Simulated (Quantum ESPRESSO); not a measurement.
# Strain and the band edges of InGaP2 (invented, CuAu-ordered zincblende type)

What does a small strain do to the gap and valleys of InGaP2 (invented, CuAu-ordered zincblende type)? The cell was relaxed beforehand at this level; its volume lies 7.0 % over that of the starting entry.

Program: Quantum ESPRESSO 7.5. Level of theory: DFT PBE, scalar-relativistic, plane waves, GBRV ultrasoft pseudopotentials. Results are calculated unless marked as measured.

### Step 1. Starting point

It takes space group P-4m2 (No. 115, tetragonal). The conventional cell has a = 4.032 Å, b = 4.032 Å, c = 5.742 Å, α = 90.00°, β = 90.00°, γ = 90.00°. Ga has 4 P at 2.41 Å nearest. Nearest to In lie 4 P at 2.55 Å. Nearest to P lie 2 Ga at 2.41 Å and 2 In at 2.55 Å. Farther neighbours are not listed.

### Step 2. Ground state

The self-consistent density of the unstrained cell, on which its band runs build.

Contents of scf.in:

```
 &control
    calculation='scf',
    prefix='x',
    outdir='./tmp',
    pseudo_dir='./pseudo',
    tprnfor=.true.,
    tstress=.true.,
 /
 &system
    ibrav=0,
    nat=4,
    ntyp=3,
    ecutwfc=45.0,
    ecutrho=270.0,
    occupations='fixed',
    nbnd=23,
 /
 &electrons
    conv_thr=1.0d-12,
    mixing_beta=0.7,
    electron_maxstep=100,
 /
ATOMIC_SPECIES
 Ga     69.7230  Ga.upf
 In    114.8180  In.upf
 P      30.9738  P.upf
CELL_PARAMETERS angstrom
     4.032183604    0.000000000    0.000000000
     0.000000000    4.032183604    0.000000000
     0.000000000    0.000000000    5.741520755
ATOMIC_POSITIONS crystal
 Ga     0.000000000   0.000000000   0.000000000
 In     0.500000000   0.500000000   0.500000000
 P      0.000000000   0.500000000   0.229195085
 P      0.500000000   0.000000000   0.770804915
K_POINTS automatic
 6 6 4 0 0 0
```

Run with:

```sh
> OMP_NUM_THREADS=1 mpirun -n 4 pw.x -nk 4 -in scf.in > scf.out
```

Output:

```text
Program PWSCF v.7.5

     This program is part of the open-source Quantum ESPRESSO suite
     for quantum simulation of materials; please cite
         "P. Giannozzi et al., J. Phys.:Condens. Matter 21 395502 (2009);
         "P. Giannozzi et al., J. Phys.:Condens. Matter 29 465901 (2017);
         "P. Giannozzi et al., J. Chem. Phys. 152 154105 (2020);
     in publications or presentations arising from this work. More details at

     Message from routine setup:
[...]
Total force =     0.000015     Total SCF correction =     0.000001

     Computing stress (Cartesian axis) and pressure

          total   stress  (Ry/bohr**3)                   (kbar)     P=        1.00
   0.00000656   0.00000000   0.00000000            0.96        0.00        0.00
   0.00000000   0.00000656   0.00000000            0.00        0.96        0.00
   0.00000000   0.00000000   0.00000731            0.00        0.00        1.07

     Writing all to output data dir ./tmp/x.save/ :
     XML data file, charge density, pseudopotentials, collected wavefunctions

   JOB DONE.
[key lines of the parts left out:]
!    total energy              =    -579.94629076 Ry
convergence has been achieved in  21 iterations
```

The job ended after 33 s (4 MPI ranks of Arm Neoverse V1, shared host; peak memory 0.12 GiB; 2.1 min of CPU time).

Numbers from this step:

```yaml
free_energy: -7890.5713 eV
energy_per_atom: -1972.6428 eV
volume_per_atom: 23.34 Å³
pressure: 0.09967 GPa
gap_on_the_ground_state_mesh: 0.8011 eV
```

At this level the gap is 0.80 eV on the k-mesh of the self-consistent run, which can miss the band edges.

### Step 3. Curvature at the band edges

Central differences along 13 directions give the curvature at each extremum. Two step lengths are used, which the caption names.

Contents of bands.in:

```
 &control
  verbosity = 'high'
    calculation='bands',
    prefix='x',
    outdir='./tmp',
    pseudo_dir='./pseudo',
 /
 &system
  nbnd = 31
    ibrav=0,
    nat=4,
    ntyp=3,
    ecutwfc=45.0,
    ecutrho=270.0,
    occupations='fixed',
 /
 &electrons
  diago_full_acc = .true.
  diago_thr_init = 1.0d-9
    conv_thr=1.0d-12,
    mixing_beta=0.7,
    electron_maxstep=100,
 /
ATOMIC_SPECIES
 Ga     69.7230  Ga.upf
 In    114.8180  In.upf
 P      30.9738  P.upf
CELL_PARAMETERS angstrom
     4.032183604    0.000000000    0.000000000
     0.000000000    4.032183604    0.000000000
     0.000000000    0.000000000    5.741520755
ATOMIC_POSITIONS crystal
 Ga     0.000000000   0.000000000   0.000000000
 In     0.500000000   0.500000000   0.500000000
 P      0.000000000   0.500000000   0.229195085
 P      0.500000000   0.000000000   0.770804915
K_POINTS crystal
 212
   0.000000000  0.000000000  0.000000000 1
   0.005133936  0.000000000  0.000000000 1
   0.000000000  0.005133936  0.000000000 1
   0.000000000  0.000000000  0.007310331 1
   0.003630241  0.003630241  0.000000000 1
   0.003630241 -0.003630241  0.000000000 1
   0.003630241  0.000000000  0.005169185 1
   0.003630241  0.000000000 -0.005169185 1
      [... 204 more points cut here ...]
```

Run with:

```sh
> OMP_NUM_THREADS=1 mpirun -n 4 pw.x -nk 4 -in bands.in > bands.out
```

Output:

```text
[banner, memory and clock lines left out]
Program PWSCF v.7.5

     Atomic positions and unit cell read from directory:
     ./tmp/x.save/

     Message from routine setup:
     using ibrav=0 with symmetry is DISCOURAGED, use correct ibrav instead

     G-vector sticks info

     bravais-lattice index     =            0
     lattice parameter (alat)  =       7.6197  a.u.
     unit-cell volume          =     629.9472 (a.u.)^3
     number of atoms/cell      =            4
     number of atomic types    =            3
     number of electrons       =        42.00
[...]
10.9931  10.9936  11.0250  15.3720  16.1827  16.4671  16.7057

          k = 0.0000 0.0000 0.0051 (  3243 PWs)   bands (ev):

[...]
10.9942  10.9942  11.0233  15.3718  16.1819  16.4707  16.7047

     [... levels at further points cut ...]
          k = 0.0111-0.0111-0.0111 (  3243 PWs)   bands (ev):

[...]
-7.2378  -7.0893  -7.0892  -7.0210  -6.9945  -4.8186  -2.2812   0.8554
     4.5249   4.5254   6.8315   6.9917   7.0164   7.8717   8.8245   9.1108
    10.9902  11.0023  11.0310  15.3846  16.1647  16.4419  16.6788

     XML data file, pseudopotentials, collected wavefunctions
```

Elapsed: 92 s, on 4 MPI ranks; peak memory 0.09 GiB.

This step gave:

```yaml
gap: 0.8012 eV
least_direct_gap_at_the_extrema: 0.8012 eV
```

Principal masses from central differences at 0.008 and 0.03 1/Å; none where several bands meet, where no mass tensor could be fitted or where the gap at the point is too small for a parabola; 0.04 and 0.08 1/Å away from Γ, extrapolated to zero step, since the plane-wave count jumps with k. Band extrema:

| band | point | k1 | k2 | k3 | valleys in the zone | degeneracy | E - E_VBM (eV) | direct gap there (eV) | m1 (m_e) | m2 (m_e) | m3 (m_e) | DOS mass of one valley (m_e) | conductivity mass (m_e) | non-parabolicity (1/eV) |
| --- | --- | --- | --- | --- | --- | --- | --- | --- | --- | --- | --- | --- | --- | --- |
| conduction | Γ | 0 | 0 | 0 | 1 | 1 | 0.8012 | 0.8012 | 0.0655 | 0.0655 | 0.0807 | 0.0702 | 0.0699 | 1.3 |
| conduction | R | 0 | -0.5 | -0.5 | 2 | 1 | 1.142 | 1.85 | 0.129 | 0.21 | 0.347 | 0.211 | 0.195 | - |
| conduction | Γ-M 0.90 | 0.4505 | 0.4505 | 0 | 4 | 1 | 1.706 | 3.958 | 0.253 | 0.286 | 2.08 | 0.532 | 0.378 | - |
| valence | Γ | 0 | 0 | 0 | 1 | 2 | 0 | 0.8012 | - | - | - | - | - | - |

The refined gap is 0.801 eV, within a few meV of the value on the ground-state mesh.

### Step 4. Ground state of the strained cell: uniform, +1 %

Uniform scaling of the cell gives the volume potentials and the stiffness against it.

The cell differs from the one that the last finished run ended in (a 4.032 → 4.073 Å, b 4.032 → 4.073 Å, c 5.742 → 5.799 Å).

Contents of relax.in:

```
 &control
    calculation='relax',
    prefix='x',
    outdir='./tmp',
    pseudo_dir='./pseudo',
    tprnfor=.true.,
    tstress=.true.,
    forc_conv_thr=1.5d-04,
    etot_conv_thr=1.0d-06,
    nstep=40,
 /
 &system
    ibrav=0,
    nat=4,
    ntyp=3,
    ecutwfc=45.0,
    ecutrho=270.0,
    occupations='fixed',
    nbnd=23,
 /
 &electrons
    conv_thr=1.0d-10,
    mixing_beta=0.7,
    electron_maxstep=100,
 /
 &ions
 /
ATOMIC_SPECIES
 Ga     69.7230  Ga.upf
 In    114.8180  In.upf
 P      30.9738  P.upf
CELL_PARAMETERS angstrom
     4.072505440    0.000000000    0.000000000
     0.000000000    4.072505440    0.000000000
     0.000000000    0.000000000    5.798935963
ATOMIC_POSITIONS crystal
 Ga     0.000000000   0.000000000   0.000000000
 In     0.500000000   0.500000000   0.500000000
 P      0.000000000   0.500000000   0.229195085
 P      0.500000000   0.000000000   0.770804915
K_POINTS automatic
 6 6 4 0 0 0
```

Run with:

```sh
> OMP_NUM_THREADS=1 mpirun -n 4 pw.x -nk 4 -in relax.in > relax.out
```

Output:

```text
[banner, memory and clock lines left out]
Program PWSCF v.7.5

     Message from routine setup:
     using ibrav=0 with symmetry is DISCOURAGED, use correct ibrav instead

     G-vector sticks info

     bravais-lattice index     =            0
     lattice parameter (alat)  =       7.6959  a.u.
     unit-cell volume          =     649.0352 (a.u.)^3
     number of atoms/cell      =            4
     number of atomic types    =            3
     number of electrons       =        42.00
[...]
bfgs converged in   5 scf cycles and   4 bfgs steps
     (criteria: energy <  1.0E-06 Ry, force <  1.5E-04 Ry/Bohr)

     End of BFGS Geometry Optimization

     Final energy             =    -579.9457734612 Ry

     File ./tmp/x.bfgs deleted, as requested
Begin final coordinates

ATOMIC_POSITIONS (crystal)
[...]
P                0.0000000000        0.5000000000        0.2296157117
P                0.5000000000        0.0000000000        0.7703842883
End final coordinates

     XML data file, charge density, pseudopotentials, collected wavefunctions
[key lines of the parts left out:]
!    total energy              =    -579.94577346 Ry
convergence has been achieved in   6 iterations
```

Run time: 75 s. Hardware: 4 MPI ranks; peak memory 0.14 GiB.

No atom moved by 0.005 Å in the relaxation.

### Step 5. Strained cell: uniform, +1 %

The levels at the band extrema in this cell.

Contents of bands.in:

```
 &control
  verbosity = 'high'
    calculation='bands',
    prefix='x',
    outdir='./tmp',
    pseudo_dir='./pseudo',
 /
 &system
  nbnd = 29
    ibrav=0,
    nat=4,
    ntyp=3,
    ecutwfc=45.0,
    ecutrho=270.0,
    occupations='fixed',
 /
 &electrons
  diago_full_acc = .true.
  diago_thr_init = 1.0d-9
    conv_thr=1.0d-10,
    mixing_beta=0.7,
    electron_maxstep=100,
 /
 ATOMIC_SPECIES
 Ga     69.7230  Ga.upf
 In    114.8180  In.upf
 P      30.9738  P.upf
CELL_PARAMETERS angstrom
     4.072505440    0.000000000    0.000000000
     0.000000000    4.072505440    0.000000000
     0.000000000    0.000000000    5.798935963
ATOMIC_POSITIONS crystal
 Ga     0.000000000   0.000000000   0.000000000
 In     0.500000000   0.500000000   0.500000000
 P      0.000000000   0.500000000   0.229615712
 P      0.500000000   0.000000000   0.770384288
K_POINTS crystal
 4
   0.000000000  0.000000000  0.000000000 1
   0.000000000  0.500000000  0.500000000 1
   0.500000000  0.000000000  0.500000000 1
   0.000000000  0.000000000  0.000000000 1
```

Run with:

```sh
> OMP_NUM_THREADS=1 mpirun -n 4 pw.x -nk 4 -in bands.in > bands.out
```

Output:

```text
[banner, memory and clock lines left out]
Program PWSCF v.7.5

     Atomic positions and unit cell read from directory:
     ./tmp/x.save/

     Message from routine setup:
     using ibrav=0 with symmetry is DISCOURAGED, use correct ibrav instead

     G-vector sticks info

     bravais-lattice index     =            0
     lattice parameter (alat)  =       7.6959  a.u.
     unit-cell volume          =     649.0352 (a.u.)^3
     number of atoms/cell      =            4
     number of atomic types    =            3
     number of electrons       =        42.00
[...]
10.6216  10.6216  10.6524  14.8731  15.7310

          k = 0.0000 0.5000 0.3511 (  3356 PWs)   bands (ev):

[...]
11.3567  11.4513  11.6688  14.0041  14.2933

          k = 0.5000 0.0000 0.3511 (  3356 PWs)   bands (ev):

[...]
11.3567  11.4513  11.6688  14.0041  14.2933

          k = 0.0000 0.0000 0.0000 (  3307 PWs)   bands (ev):

[...]
-7.5506  -7.4126  -7.4126  -7.3487  -7.3280  -4.9874  -2.5741   0.6083
     4.2604   4.2604   6.4955   6.6531   6.6531   7.2754   8.4919   8.7237
    10.6216  10.6216  10.6524  14.8731  15.7310

     XML data file, pseudopotentials, collected wavefunctions
```

Run time: 3.5 s. Hardware: 4 MPI ranks; peak memory 0.14 GiB; 13 s of CPU time.

From the highest filled level of the list; bands 1 to 21 are filled. Levels at the listed points:

```csv
k1,k2,k3,band 19 (eV),band 20 (eV),band 21 (eV),band 22 (eV),band 23 (eV),band 24 (eV)
0,0,0,-0.1576,0,0,0.6223,1.839,2.071
0,0.5,0.5,-1.03,-0.9947,-0.6799,1.073,1.564,4.368
0.5,0,0.5,-1.03,-0.9947,-0.6799,1.073,1.564,4.368
0,0,0,-0.1576,0,0,0.6223,1.839,2.071
```

### Step 6. Ground state of the strained cell: uniform, -1 %

The opposite sign, so that central differences cancel the even orders.

The cell differs from the one that the last finished run ended in (a 4.073 → 3.992 Å, b 4.073 → 3.992 Å, c 5.799 → 5.684 Å).

Changes to relax.in since step 4:

```diff
@@ -32,5 +32,5 @@
 CELL_PARAMETERS angstrom
-     4.072505440    0.000000000    0.000000000
-     0.000000000    4.072505440    0.000000000
-     0.000000000    0.000000000    5.798935963
+     3.991861768    0.000000000    0.000000000
+     0.000000000    3.991861768    0.000000000
+     0.000000000    0.000000000    5.684105547
 ATOMIC_POSITIONS crystal
```

Run with:

```sh
> OMP_NUM_THREADS=1 mpirun -n 4 pw.x -nk 4 -in relax.in > relax.out
```

Output:

```text
[banner, memory and clock lines left out]
Program PWSCF v.7.5

     Message from routine setup:
     using ibrav=0 with symmetry is DISCOURAGED, use correct ibrav instead

     G-vector sticks info

     bravais-lattice index     =            0
     lattice parameter (alat)  =       7.5435  a.u.
     unit-cell volume          =     611.2371 (a.u.)^3
     number of atoms/cell      =            4
     number of atomic types    =            3
     number of electrons       =        42.00
[...]
bfgs converged in   5 scf cycles and   4 bfgs steps
     (criteria: energy <  1.0E-06 Ry, force <  1.5E-04 Ry/Bohr)

     End of BFGS Geometry Optimization

     Final energy             =    -579.9441464844 Ry

     File ./tmp/x.bfgs deleted, as requested
Begin final coordinates

ATOMIC_POSITIONS (crystal)
[...]
P                0.0000000000        0.5000000000        0.2287727922
P                0.5000000000        0.0000000000        0.7712272078
End final coordinates

     XML data file, charge density, pseudopotentials, collected wavefunctions
[key lines of the parts left out:]
!    total energy              =    -579.94414648 Ry
convergence has been achieved in   2 iterations
```

The job ended after 63 s (4 MPI ranks; peak memory 0.14 GiB; 4.2 min of CPU time).

Hardly anything moved in the relaxation; the energy changed by under 0.2 meV an atom.

### Step 7. Strained cell: uniform, -1 %

Changes to bands.in since step 5:

```diff
@@ -28,5 +28,5 @@
 CELL_PARAMETERS angstrom
-     4.072505440    0.000000000    0.000000000
-     0.000000000    4.072505440    0.000000000
-     0.000000000    0.000000000    5.798935963
+     3.991861768    0.000000000    0.000000000
+     0.000000000    3.991861768    0.000000000
+     0.000000000    0.000000000    5.684105547
 ATOMIC_POSITIONS crystal
@@ -34,4 +34,4 @@
  In     0.500000000   0.500000000   0.500000000
- P      0.000000000   0.500000000   0.229615712
- P      0.500000000   0.000000000   0.770384288
+ P      0.000000000   0.500000000   0.228772792
+ P      0.500000000   0.000000000   0.771227208
 K_POINTS crystal
```

Run with:

```sh
> OMP_NUM_THREADS=1 mpirun -n 4 pw.x -nk 4 -in bands.in > bands.out
```

Output:

```text
[banner, memory and clock lines left out]
Program PWSCF v.7.5

     Atomic positions and unit cell read from directory:
     ./tmp/x.save/

     Message from routine setup:
     using ibrav=0 with symmetry is DISCOURAGED, use correct ibrav instead

     G-vector sticks info

     bravais-lattice index     =            0
     lattice parameter (alat)  =       7.5435  a.u.
     unit-cell volume          =     611.2371 (a.u.)^3
     number of atoms/cell      =            4
     number of atomic types    =            3
     number of electrons       =        42.00
[...]
11.3783  11.3783  11.4086  15.8900  16.6465

          k = 0.0000 0.5000 0.3511 (  3088 PWs)   bands (ev):

[...]
12.1223  12.2039  12.4538  14.8759  15.1997

          k = 0.5000 0.0000 0.3511 (  3088 PWs)   bands (ev):

[...]
12.1223  12.2039  12.4538  14.8759  15.1997

          k = 0.0000 0.0000 0.0000 (  3059 PWs)   bands (ev):

[...]
-6.9158  -6.7559  -6.7559  -6.6838  -6.6499  -4.6497  -1.9706   1.1020
     4.8078   4.8078   7.2251   7.4119   7.4119   8.3897   9.1617   9.4871
    11.3783  11.3783  11.4086  15.8900  16.6465

     XML data file, pseudopotentials, collected wavefunctions
```

The job ended after 3.3 s (4 MPI ranks; peak memory 0.14 GiB).

From the highest filled level of the list; bands 1 to 21 are filled. Levels at the listed points:

| k1 | k2 | k3 | band 19 (eV) | band 20 (eV) | band 21 (eV) | band 22 (eV) | band 23 (eV) | band 24 (eV) |
| --- | --- | --- | --- | --- | --- | --- | --- | --- |
| 0 | 0 | 0 | -0.1868 | 0 | 0 | 0.9778 | 1.75 | 2.075 |
| 0 | 0.5 | 0.5 | -1.12 | -1.081 | -0.7378 | 1.212 | 1.727 | 4.339 |
| 0.5 | 0 | 0.5 | -1.12 | -1.081 | -0.7378 | 1.212 | 1.727 | 4.339 |
| 0 | 0 | 0 | -0.1868 | 0 | 0 | 0.9778 | 1.75 | 2.075 |

### Step 8. Ground state of the strained cell: along x, +1 %

A stretch along x gives the potentials and stresses for that axis.

The cell differs from the one that the last finished run ended in (a 3.992 → 4.073 Å, b 3.992 → 4.032 Å, c 5.684 → 5.742 Å).

Changes to relax.in since step 6:

```diff
@@ -32,5 +32,5 @@
 CELL_PARAMETERS angstrom
-     3.991861768    0.000000000    0.000000000
-     0.000000000    3.991861768    0.000000000
-     0.000000000    0.000000000    5.684105547
+     4.072505440    0.000000000    0.000000000
+     0.000000000    4.032183604    0.000000000
+     0.000000000    0.000000000    5.741520755
 ATOMIC_POSITIONS crystal
```

Run with:

```sh
> OMP_NUM_THREADS=1 mpirun -n 4 pw.x -nk 4 -in relax.in > relax.out
```

Output:

```text
[banner, memory and clock lines left out]
Program PWSCF v.7.5

     Message from routine setup:
     using ibrav=0 with symmetry is DISCOURAGED, use correct ibrav instead

     G-vector sticks info

     bravais-lattice index     =            0
     lattice parameter (alat)  =       7.6959  a.u.
     unit-cell volume          =     636.2467 (a.u.)^3
     number of atoms/cell      =            4
     number of atomic types    =            3
     number of electrons       =        42.00
[...]
bfgs converged in   5 scf cycles and   4 bfgs steps
     (criteria: energy <  1.0E-06 Ry, force <  1.5E-04 Ry/Bohr)

     End of BFGS Geometry Optimization

     Final energy             =    -579.9462868904 Ry

     File ./tmp/x.bfgs deleted, as requested
Begin final coordinates

ATOMIC_POSITIONS (crystal)
[...]
P                0.0000000000        0.5000000000        0.2300006718
P                0.5000000000        0.0000000000        0.7714118421
End final coordinates

     XML data file, charge density, pseudopotentials, collected wavefunctions
[key lines of the parts left out:]
!    total energy              =    -579.94628689 Ry
convergence has been achieved in   4 iterations
```

The job ended after 1.7 min (4 MPI ranks; peak memory 0.14 GiB; 6.9 min of CPU time).

Hardly anything moved in the relaxation; the energy changed by under 0.2 meV an atom.

(Part 1 of 2 ends here.)

[Launcher and loader lines and one remark on files are left out of these logs.]

[Logs are printed without paths, hosts, clocks, repeated set-up lines and the standing remarks that a program may print on its own settings, such as how far it seeks lower states.]

[Hosts, paths, dates, database ids (printed as entryN), source tags and the programs' standing remarks are cut or masked in the printed files.]
